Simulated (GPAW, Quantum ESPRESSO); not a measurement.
**Core-hole calculation of the Sn K edge in SnO2 (Cassiterite, P4_2/mnm)**

Aim: the Sn K edge of SnO2 (Cassiterite, P4_2/mnm) by two routes, a Lanczos recursion (XSpectra) and a sum over empty bands (GPAW), to see which features are robust.

Method: core-hole supercells, plane-wave PAW PBE (first program; GPAW 26.7.0 follows as the second), in Quantum ESPRESSO 7.5.

## Step 1: Set-up

The structure is tetragonal, space group P4_2/mnm (No. 136). Conventional cell: a = 4.738 Å, b = 4.738 Å, c = 3.187 Å, α = 90.00°, β = 90.00°, γ = 90.00°. Nearest to Sn lie 6 O at 2.05 to 2.06 Å. Nearest to O lie 3 Sn at 2.05 to 2.06 Å. Farther neighbours and most contacts between anions are not listed.

## Step 2: Ground state of the crystal (Quantum ESPRESSO)

A plain self-consistent run shows whether there is a gap, which decides the set-up of the core-hole run.

Input file scf.in:

```
&control
   calculation='scf', prefix='x', pseudo_dir='../pp', outdir='tmp', tprnfor=.true.
/
&system
   ibrav=0, nat=6, ntyp=3, nbnd=32
   ecutwfc=48, ecutrho=360
   occupations='smearing', smearing='mv', degauss=0.015
/
&electrons
   conv_thr=6.0e-08, electron_maxstep=120
   mixing_beta=0.5
/
ATOMIC_SPECIES
Sn3 1.0 Sn.pbe-dn-kjpaw.UPF
Sn 1.0 Sn.pbe-dn-kjpaw.UPF
O 1.0 O.pbe-n-kjpaw.UPF
CELL_PARAMETERS angstrom
  4.73800000 0.00000000 0.00000000
  0.00000000 4.73800000 0.00000000
  0.00000000 0.00000000 3.18650000
ATOMIC_POSITIONS crystal
Sn3  0.50000000 0.50000000 0.50000000
Sn   0.00000000 0.00000000 0.00000000
O    0.80710000 0.19290000 0.50000000
O    0.69290000 0.69290000 0.00000000
O    0.19290000 0.80710000 0.50000000
O    0.30710000 0.30710000 0.00000000
K_POINTS automatic
6 6 8 0 0 0
```

Input file Sn.pbe-dn-kjpaw.ld1.in:

```
&input
   title='Sn', zed=50., rel=1, iswitch=3, dft='PBE',
   config='[Kr] 5s2 5p2 4d10'
/
&inputp
   file_pseudopw='Sn.pbe-dn-kjpaw.UPF', author='',
   lpaw=.true.,
   pseudotype=3,
   lloc=-1,
   rcloc=1.9,
   which_augfun='PSQ',
   rmatch_augfun_nc=.true.,
   nlcc=.true.,
   new_core_ps=.true.,
   rcore=1.2,
   tm=.true.,
   lgipaw_reconstruction=.true., use_paw_as_gipaw=.true.
/
6
5S  1  0  2.00  0.00  1.80  2.00  0.0
5S  1  0  0.00  3.00  1.80  2.00  0.0
5P  2  1  2.00  0.00  2.00  2.30  0.0
5P  2  1  0.00  6.00  2.00  2.30  0.0
4D  3  2 10.00  0.00  1.30  1.60  0.0
4D  3  2  0.00  4.50  1.30  1.60  0.0
```

Input file O.pbe-n-kjpaw.ld1.in:

```
&input
   title='O', zed=8., rel=1, iswitch=3, dft='PBE',
   config='[He] 2s2 2p4'
/
&inputp
   file_pseudopw='O.pbe-n-kjpaw.UPF', author='',
   lpaw=.true.,
   pseudotype=3,
   lloc=-1,
   rcloc=1.1,
   which_augfun='PSQ',
   rmatch_augfun_nc=.true.,
   nlcc=.true.,
   new_core_ps=.true.,
   rcore=0.7,
   tm=.true.,
   lgipaw_reconstruction=.true., use_paw_as_gipaw=.true.
/
4
2S  1  0  2.00  0.00  1.00  1.30  0.0
2S  1  0  0.00  1.00  1.00  1.30  0.0
2P  2  1  4.00  0.00  0.90  1.35  0.0
2P  2  1  0.00  0.05  0.90  1.35  0.0
```

On the command line:

```
> OMP_NUM_THREADS=1 mpirun --oversubscribe --bind-to none -np 4 pw.x -nk 4 -in scf.in > scf.out
```

What it wrote:

```text
     [... banner and references ...]
using ibrav=0 with symmetry is DISCOURAGED, use correct ibrav instead

     G-vector sticks info
     --------------------

     Using Slab Decomposition

     bravais-lattice index     =            0
     lattice parameter (alat)  =       8.9535  a.u.
     unit-cell volume          =     482.7259 (a.u.)^3
     number of atoms/cell      =            6
     number of atomic types    =            3
     number of electrons       =        52.00
     number of Kohn-Sham states=           32
     kinetic-energy cutoff     =      48.0000  Ry
     charge density cutoff     =     360.0000  Ry
     scf convergence threshold =      6.0E-08
     mixing beta               =       0.5000
     number of iterations used =            8  plain     mixing
     Exchange-correlation= SLA  PW   PBX  PBC
                           (   1   4   3   4   0   0   0)

     celldm(1)=   8.953522  celldm(2)=   0.000000  celldm(3)=   0.000000
     celldm(4)=   0.000000  celldm(5)=   0.000000  celldm(6)=   0.000000

     crystal axes: (cart. coord. in units of alat)
               a(1) = (   1.000000   0.000000   0.000000 )
               a(2) = (   0.000000   1.000000   0.000000 )
               a(3) = (   0.000000   0.000000   0.672541 )

     reciprocal axes: (cart. coord. in units 2 pi/alat)
               b(1) = (  1.000000  0.000000  0.000000 )
               b(2) = (  0.000000  1.000000  0.000000 )
               b(3) = (  0.000000  0.000000  1.486898 )

     PseudoPot. #1 for Sn:     Pseudo is Projector augmented-wave + core cor, Zval = 14.0

     PseudoPot. #2 for Sn:     Pseudo is Projector augmented-wave + core cor, Zval = 14.0

     ../pp/O.pbe-n-kjpaw.UPF
     Pseudo is Projector augmented-wave + core cor, Zval =  6.0
     Shape of augmentation charge: PSQ
     Using radial grid of 1095 points,  4 beta functions with:
                l(1) =   0
                l(2) =   0
                l(3) =   1
                l(4) =   1
     Q(r) pseudized with 0 coefficients

     atomic species   valence    mass     pseudopotential
     Sn3              14.00     1.00000     Sn( 1.00)
     Sn               14.00     1.00000     Sn( 1.00)
     O                 6.00     1.00000     O ( 1.00)

      8 Sym. Ops., with inversion, found

   Cartesian axes

     site n.     atom                  positions (alat units)
         1        Sn3    tau(   1) = (   0.5000000   0.5000000   0.3362706  )
         2        Sn     tau(   2) = (   0.0000000   0.0000000   0.0000000  )
         3        O      tau(   3) = (   0.8071000   0.1929000   0.3362706  )
         4        O      tau(   4) = (   0.6929000   0.6929000   0.0000000  )
         5        O      tau(   5) = (   0.1929000   0.8071000   0.3362706  )
         6        O      tau(   6) = (   0.3071000   0.3071000   0.0000000  )

     number of k points=    65  Marzari-Vanderbilt smearing, width (Ry)=  0.0150
                       cart. coord. in units 2pi/alat
        k(    1) = (   0.0000000   0.0000000   0.0000000), wk =   0.0069444
        k(    2) = (   0.0000000   0.0000000   0.1858622), wk =   0.0138889
        k(    3) = (   0.0000000   0.0000000   0.3717245), wk =   0.0138889
        k(    4) = (   0.0000000   0.0000000   0.5575867), wk =   0.0138889
        k(    5) = (   0.0000000   0.0000000  -0.7434489), wk =   0.0069444
[...]
k(   63) = (  -0.3333333   0.3333333  -0.3717245), wk =   0.0277778
        k(   64) = (  -0.3333333   0.3333333  -0.5575867), wk =   0.0277778
        k(   65) = (  -0.3333333   0.3333333   0.7434489), wk =   0.0138889

     Dense  grid:    55669 G-vectors     FFT dimensions: (  60,  60,  40)

     Smooth grid:    21627 G-vectors     FFT dimensions: (  40,  40,  27)

     Initial potential from superposition of free atoms

     starting charge      51.9972, renormalised to      52.0000
     Starting wfcs are   34 randomized atomic wfcs
[...]
k = 0.0000-0.5000-0.7434 (  2720 PWs)   bands (ev):

[...]
k = 0.1667 0.1667-0.7434 (  2698 PWs)   bands (ev):

[...]
k = 0.1667 0.3333-0.7434 (  2716 PWs)   bands (ev):

[...]
k = 0.1667-0.5000 0.0000 (  2712 PWs)   bands (ev):

[...]
k = 0.1667-0.5000-0.7434 (  2712 PWs)   bands (ev):

[...]
k = 0.3333 0.3333 0.1859 (  2723 PWs)   bands (ev):

[...]
k = 0.3333 0.3333 0.3717 (  2719 PWs)   bands (ev):

[...]
k = 0.3333 0.3333 0.5576 (  2701 PWs)   bands (ev):

[...]
k = 0.3333 0.3333-0.7434 (  2700 PWs)   bands (ev):

[...]
k = 0.3333-0.5000 0.1859 (  2738 PWs)   bands (ev):

[...]
k = 0.3333-0.5000 0.3717 (  2716 PWs)   bands (ev):

[...]
k = 0.3333-0.5000 0.5576 (  2702 PWs)   bands (ev):

[...]
k = 0.3333-0.5000-0.7434 (  2700 PWs)   bands (ev):

[...]
k =-0.5000-0.5000 0.0000 (  2692 PWs)   bands (ev):

[...]
k =-0.5000-0.5000 0.1859 (  2740 PWs)   bands (ev):

[...]
k =-0.5000-0.5000 0.3717 (  2712 PWs)   bands (ev):

[...]
k =-0.5000-0.5000 0.5576 (  2700 PWs)   bands (ev):

[...]
k =-0.5000-0.5000-0.7434 (  2672 PWs)   bands (ev):

[...]
k =-0.1667 0.1667 0.0000 (  2712 PWs)   bands (ev):

[...]
k =-0.1667 0.1667-0.1859 (  2711 PWs)   bands (ev):

[...]
k =-0.1667 0.1667-0.3717 (  2706 PWs)   bands (ev):

[...]
k =-0.1667 0.1667-0.5576 (  2701 PWs)   bands (ev):

[...]
k =-0.1667 0.1667 0.7434 (  2698 PWs)   bands (ev):

[...]
k =-0.1667 0.3333 0.0000 (  2722 PWs)   bands (ev):

[...]
k =-0.1667 0.3333-0.1859 (  2712 PWs)   bands (ev):

[...]
k =-0.1667 0.3333-0.3717 (  2712 PWs)   bands (ev):

[...]
k =-0.1667 0.3333-0.5576 (  2706 PWs)   bands (ev):

[...]
k =-0.1667 0.3333 0.7434 (  2716 PWs)   bands (ev):

[...]
k =-0.3333 0.3333 0.0000 (  2736 PWs)   bands (ev):

[...]
k =-0.3333 0.3333-0.1859 (  2723 PWs)   bands (ev):

[...]
k =-0.3333 0.3333-0.3717 (  2719 PWs)   bands (ev):

[...]
k =-0.3333 0.3333-0.5576 (  2701 PWs)   bands (ev):

[...]
k =-0.3333 0.3333 0.7434 (  2700 PWs)   bands (ev):

[...]
-10.2462 -10.2438  -7.7830  -7.4908  -6.0205  -5.8220   1.7802   2.1495
     4.7523   4.7578   5.1192   6.9979   7.0774   8.4696   8.5204   8.5815
     8.5932   8.7052  14.9687  15.2118  18.0191  19.0748  20.2786  20.7333

     the Fermi energy is    10.3901 ev

!    total energy              =   -1050.87714239 Ry
     total all-electron energy =    -25311.520281 Ry
     estimated scf accuracy    <          1.5E-09 Ry
     smearing contrib. (-TS)   =       0.00000001 Ry
     internal energy E=F+TS    =   -1050.87714240 Ry

     The total energy is F=E-TS. E is the sum of the following terms:
     one-electron contribution =    -120.85160797 Ry
     hartree contribution      =     104.58447561 Ry
     xc contribution           =    -126.87458649 Ry
     ewald contribution        =    -307.43393528 Ry
     one-center paw contrib.   =    -600.30148826 Ry

     convergence has been achieved in  14 iterations

     Forces acting on atoms (cartesian axes, Ry/au):

     atom    1 type  1   force =     0.00000000    0.00000000    0.00000000
     atom    2 type  2   force =     0.00000000    0.00000000    0.00000000
     atom    3 type  3   force =    -0.00834968    0.00834968    0.00000000
     atom    4 type  3   force =     0.00834936    0.00834936    0.00000000
     atom    5 type  3   force =     0.00834968   -0.00834968    0.00000000
     atom    6 type  3   force =    -0.00834936   -0.00834936    0.00000000

     Total force =     0.023616     Total SCF correction =     0.000014

     XML data file, charge density, pseudopotentials, collected wavefunctions

=------------------------------------------------------------------------------=
   JOB DONE.
=------------------------------------------------------------------------------=
```

It took 2.7 min on 4 MPI ranks of Intel Xeon at 2.50GHz (Skylake/Cascade Lake), shared host; peak memory 0.15 GiB; 8.4 min of CPU time.

Absorbing atoms carry a label of their own (element plus a letter or digit), as the spectrum program needs them as separate species.

The mesh shows a gap of 1.25 eV, so the hole is first treated in a charged cell, without the excited electron.

## Step 3: Spectrum without a core hole, Sn atom 1 (Quantum ESPRESSO)

Without a hole the spectrum is the empty density of states of the right symmetry on the absorber, weighted by matrix elements. It needs only the small cell and serves as the baseline.

The absorber has 6 O at 2.05 Å (distorted octahedral, site symmetry mmm).

Input file xspectra.in:

```
&input_xspectra
   calculation='xanes_dipole', edge='K'
   prefix='x', outdir='tmp', xiabs=1, xe0=10.2523
   xonly_plot=.false., x_save_file='xanes.sav'
   xniter=3000, xcheck_conv=20, xerror=0.005
   xcoordcrys=.false., xepsilon(1)=1, xepsilon(2)=0, xepsilon(3)=0
/
&plot
   xnepoint=501, xemin=-10, xemax=70, terminator=.true., cut_occ_states=.true.
   xgamma=0.4
/
&pseudos
   filecore='../Sn.wfc'
/
&cut_occ
   cut_desmooth=0.1, cut_stepl=0.05, cut_stepu=0.05, cut_ierror=1e-5
/
4 4 6 0 0 0
```

On the command line:

```
> OMP_NUM_THREADS=1 mpirun --oversubscribe --bind-to none -np 4 xspectra.x -nk 4 -in xspectra.in > xspectra.out
```

What it wrote:

```text
     [... banner and references ...]
Reading input_file

     calculation: xanes_dipole

     xepsilon  [cartesian coordinates]:   1.000000   0.000000   0.000000

     xonly_plot: FALSE
        => complete calculation: Lanczos + spectrum plot

     filecore (core-wavefunction file): ../Sn.wfc

     main plot parameters:
        cut_occ_states: TRUE
        gamma_mode:  constant
        -> using xgamma [eV]:  0.40
        xemin [eV]: -10.00
        xemax [eV]:  70.00
        xnepoint:  501
        xe0 [eV]:  10.252300 (energy zero read in input file)

[...]
x_save_file name:
     ->  xanes.sav
     x_save_file version:  2

     ... End STEP 1 ...

     ... Begin STEP 2 ...

     The spectrum is calculated using the following parameters:
        xe0 [eV]:   10.2523
        the occupied states are elimintate from the spectrum
        xemin [eV]: -10.00
        xemax [eV]:  70.00
        xnepoint:  501
        constant broadening parameter [eV]:    0.400
        Core level energy [eV]: -0.2920E+05
         (from electron binding energy of neutral atoms in X-ray data booklet)

     Cross-section successfully written in xanes.dat

     ... End STEP 2 ...

                                END JOB XSpectra
```

Run time: 1.9 min. Hardware: 4 MPI ranks; peak memory 0.12 GiB.

The core hole lives too briefly for so narrow a line (tabulated full width 8.5 eV). The run keeps xgamma small, and the tables are broadened afterwards: Lorentzian half width 4.25 eV (not a setting of the program: the run's 0.4 eV curve was folded afterwards with a further Lorentzian).

The Sn K spectrum, Sn atom 1, no core hole (energy from the lowest empty level; intensity scaled to a mean of 1 over the first 20 eV; folded afterwards to Lorentzian half width 4.25 eV; the points at xe0, where the cut of filled states can leave a spike, are interpolated; polarised curves are means over the symmetry-equivalent atoms):

| E (eV) | isotropic | ε ⊥ c | ε ∥ c |
| --- | --- | --- | --- |
| -2.0 | 0.23 | 0.24 | 0.22 |
| -1.4 | 0.26 | 0.26 | 0.24 |
| -0.8 | 0.28 | 0.29 | 0.26 |
| -0.2 | 0.31 | 0.32 | 0.28 |
| 0.4 | 0.34 | 0.35 | 0.31 |
| 1.0 | 0.37 | 0.39 | 0.34 |
| 1.6 | 0.41 | 0.44 | 0.37 |
| 2.2 | 0.46 | 0.49 | 0.41 |
| 2.8 | 0.52 | 0.54 | 0.46 |
| 3.4 | 0.58 | 0.61 | 0.51 |
| 4.0 | 0.64 | 0.68 | 0.57 |
| 4.6 | 0.72 | 0.76 | 0.63 |
| 5.2 | 0.80 | 0.85 | 0.70 |
| 5.8 | 0.88 | 0.93 | 0.78 |
| 6.4 | 0.97 | 1.02 | 0.86 |
| 7.0 | 1.05 | 1.10 | 0.96 |
| 7.6 | 1.13 | 1.17 | 1.06 |
| 8.2 | 1.21 | 1.24 | 1.15 |
| 8.8 | 1.28 | 1.29 | 1.25 |
| 9.4 | 1.33 | 1.32 | 1.34 |
| 10.0 | 1.37 | 1.34 | 1.42 |
| 10.6 | 1.39 | 1.35 | 1.47 |
| 11.2 | 1.39 | 1.33 | 1.50 |
| 11.8 | 1.37 | 1.31 | 1.50 |
| 12.4 | 1.35 | 1.28 | 1.48 |
| 13.0 | 1.31 | 1.24 | 1.45 |
| 13.6 | 1.27 | 1.21 | 1.40 |
| 14.2 | 1.23 | 1.17 | 1.34 |
| 14.8 | 1.19 | 1.14 | 1.29 |
| 15.4 | 1.16 | 1.11 | 1.25 |
| 16.0 | 1.13 | 1.09 | 1.21 |
| 16.6 | 1.10 | 1.07 | 1.17 |
| 17.2 | 1.08 | 1.04 | 1.14 |
| 17.8 | 1.06 | 1.02 | 1.12 |
| 18.4 | 1.03 | 1.01 | 1.09 |
| 19.0 | 1.01 | 0.99 | 1.07 |
| 19.6 | 0.99 | 0.97 | 1.04 |
| 20.2 | 0.97 | 0.95 | 1.02 |
| 20.8 | 0.95 | 0.93 | 1.00 |
| 21.4 | 0.94 | 0.92 | 0.98 |
| 22.0 | 0.93 | 0.91 | 0.96 |
| 22.6 | 0.92 | 0.91 | 0.94 |
| 23.2 | 0.92 | 0.91 | 0.93 |
| 23.8 | 0.92 | 0.91 | 0.92 |
| 24.4 | 0.92 | 0.92 | 0.92 |
| 25.0 | 0.92 | 0.92 | 0.91 |
| 25.6 | 0.92 | 0.93 | 0.91 |
| 26.2 | 0.92 | 0.93 | 0.90 |
| 26.8 | 0.92 | 0.93 | 0.89 |
| 27.4 | 0.91 | 0.92 | 0.88 |
| 28.0 | 0.90 | 0.91 | 0.87 |
| 28.6 | 0.88 | 0.90 | 0.85 |
| 29.2 | 0.87 | 0.89 | 0.82 |
| 29.8 | 0.85 | 0.88 | 0.80 |
| 30.4 | 0.83 | 0.87 | 0.77 |
| 31.0 | 0.82 | 0.85 | 0.75 |
| 31.6 | 0.80 | 0.84 | 0.73 |

Main maxima below 30 eV (height): 11.0 eV (1.39). A K edge sees empty p states on the absorber.

## Step 4: Reference energy of the supercell (Quantum ESPRESSO)

The photon energy needs a difference of total energies, so the cell and mesh of the coming hole run are first run without a hole.

Input file scf.in:

```
&control
   calculation='scf', prefix='x', pseudo_dir='../pp', outdir='tmp', tprnfor=.true.
/
&system
   ibrav=0, nat=12, ntyp=2, nbnd=56
   ecutwfc=48, ecutrho=360
   occupations='fixed'
/
&electrons
   conv_thr=1.2e-07, electron_maxstep=120
   mixing_beta=0.5
/
ATOMIC_SPECIES
Sn 1.0 Sn.pbe-dn-kjpaw.UPF
O 1.0 O.pbe-n-kjpaw.UPF
CELL_PARAMETERS angstrom
  4.73800000 0.00000000 3.18650000
  0.00000000 4.73800000 3.18650000
  0.00000000 -4.73800000 3.18650000
ATOMIC_POSITIONS crystal
Sn   0.50000000 0.25000000 0.75000000
Sn   0.50000000 0.75000000 0.25000000
Sn   0.00000000 0.00000000 0.00000000
Sn   0.00000000 0.50000000 0.50000000
O    0.80710000 0.94290000 0.75000000
O    0.80710000 0.44290000 0.25000000
O    0.69290000 0.00000000 0.30710000
O    0.69290000 0.50000000 0.80710000
O    0.19290000 0.55710000 0.75000000
O    0.19290000 0.05710000 0.25000000
O    0.30710000 0.00000000 0.69290000
O    0.30710000 0.50000000 0.19290000
K_POINTS automatic
4 4 4 0 0 0
```

On the command line:

```
> OMP_NUM_THREADS=1 mpirun --oversubscribe --bind-to none -np 4 pw.x -nk 4 -in scf.in > scf.out
```

What it wrote:

```text
     [... banner and references ...]
[banner, memory and clock lines left out]
Found identity + (  0.0000  0.5000  0.5000) symmetry
     This is a supercell, fractional translations are disabled
     using ibrav=0 with symmetry is DISCOURAGED, use correct ibrav instead

     G-vector sticks info

     bravais-lattice index     =            0
     lattice parameter (alat)  =      10.7901  a.u.
     unit-cell volume          =     965.4519 (a.u.)^3
     number of atoms/cell      =           12
[...]
Forces acting on atoms (cartesian axes, Ry/au):

     atom    1 type  1   force =    -0.00000000    0.00000000   -0.00000202
     atom    2 type  1   force =     0.00000000   -0.00000000    0.00000202
     atom    3 type  1   force =     0.00000000    0.00000000    0.00000000
[...]
atom   11 type  2   force =    -0.00834415   -0.00834415    0.00000000
     atom   12 type  2   force =    -0.00834456   -0.00834456   -0.00000000

     Total force =     0.033377     Total SCF correction =     0.000033

     XML data file, charge density, pseudopotentials, collected wavefunctions
[key lines of the parts left out:]
!    total energy              =   -2101.75420519 Ry
convergence has been achieved in  15 iterations
```

Wall time 3.6 min (4 MPI ranks); peak memory 0.24 GiB; 12 min of CPU time.

Reference energy: -688761.554 eV with the cores included.

(Part 1 of 5 ends here.)

[Banner, clock and machine lines of the logs are left out without a mark of their own.]

[Logs are printed without paths, hosts, clocks, repeated set-up lines and the standing remarks that a program may print on its own settings, such as how far it seeks lower states.]

[Hosts, paths, dates, database ids (printed as entryN), source tags and the programs' standing remarks are cut or masked in the printed files.]

[Lists of maxima count a maximum above −3 eV only where it reaches 4 % of the highest in the window and stands out from its surroundings by 2 % of it (1.5 % where it reaches 55 %); shoulders and weaker maxima are passed over, and of the rest the first, up to two pre-edge ones and the few strongest are named.]
